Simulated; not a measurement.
## La on Cu(100): change of the work function: cost of one run

Plane-wave DFT, PBEsol, built-in PAW. The cell holds 17 atoms.

Input file input.yaml:

```yaml
crystal:
  lattice:
    - [5.1053109602, 0.0, 0.0]
    - [0.0, 5.1053109602, 0.0]
    - [0.0, 0.0, 26.4858702798]
  atoms:
    - { symbol: Cu, position: [0.25, 0.25, 0.3398038239] }
    - { symbol: Cu, position: [0.0, 0.0, 0.4079533686] }
    - { symbol: Cu, position: [0.25, 0.25, 0.4780553636] }
[... 8 atom lines left out ...]
    - { symbol: Cu, position: [0.5054009272, -0.0054009272, 0.5462293068] }
    - { symbol: Cu, position: [0.75, 0.75, 0.3398038239] }
    - { symbol: Cu, position: [0.5, 0.5, 0.4079533686] }
    - { symbol: Cu, position: [0.75, 0.75, 0.4755351441] }
    - { symbol: Cu, position: [0.5054009272, 0.5054009272, 0.5462293068] }
    - { symbol: La, position: [0.25, 0.25, 0.6269344666] }
kpoints:
  mp_grid: { grid: [6, 6, 1] }
hamiltonian:
  xc: pbesol
scf:
  occupations: { method: fermi_dirac, width: 0.1 }
  convergence: { dr2_threshold: 1.0e-08 }
efield:
  axis: 3
  dipole_correction: true
  ramp_position: 0.97
  ramp_width: 0.06
output:
  write_potential: true
  write_density: true
  volumetric_format: npy
```

The run is started by

```bash
dft run input.yaml --threads 4 --pin off --max-ram 6144MiB --backend cpu --events-out ev --progress --plain --runs-dir out
```

The cutoff in use is 420 eV. For reference, a run of the same kind (17 atoms, 10 k-points, 189 bands and 77,795 plane waves; 18 SCF cycles) took 7.4 min and 5 GiB on the same hardware.

Q: Estimate wall time and peak memory on 4 threads of Arm Neoverse V2, shared host.

A cutoff of 420 eV is a sphere of radius 10.5 Å⁻¹, so a cell of 690 Å³ holds about V·G³/6π² = 13,491 plane waves. At two electrons a band, the 315 electrons need 158 bands, and 31 more are carried. Symmetry cuts the 6×6×1 mesh from 36 to 10 points. The run has 10 k-points, 189 bands and 13,473 plane waves. Taking the work of a cycle as k-points × spins × bands × plane waves, that is 0.17 times the reference, or 77 s at the reference's 18 cycles. The run needed 14 SCF cycles, which makes it about 60 s. One copy of the wavefunctions takes 0.38 GiB at 16 bytes a coefficient, against 2.2 GiB in the reference; grids, projectors and work arrays come on top. Measured: about 62 s, with a peak of 3.1 GiB. The estimate holds within 25 %.

[Logs are printed without paths, hosts, clocks, repeated set-up lines and the standing remarks that a program may print on its own settings, such as how far it seeks lower states.]

[Hosts, paths, dates, database ids (printed as entryN), source tags and the programs' standing remarks are cut or masked in the printed files.]

[Maps of the electrostatic potential energy from the program leave out the sawtooth potential of an applied field or a dipole correction, so their vacuum need not be flat; planar profiles and work functions include it.]
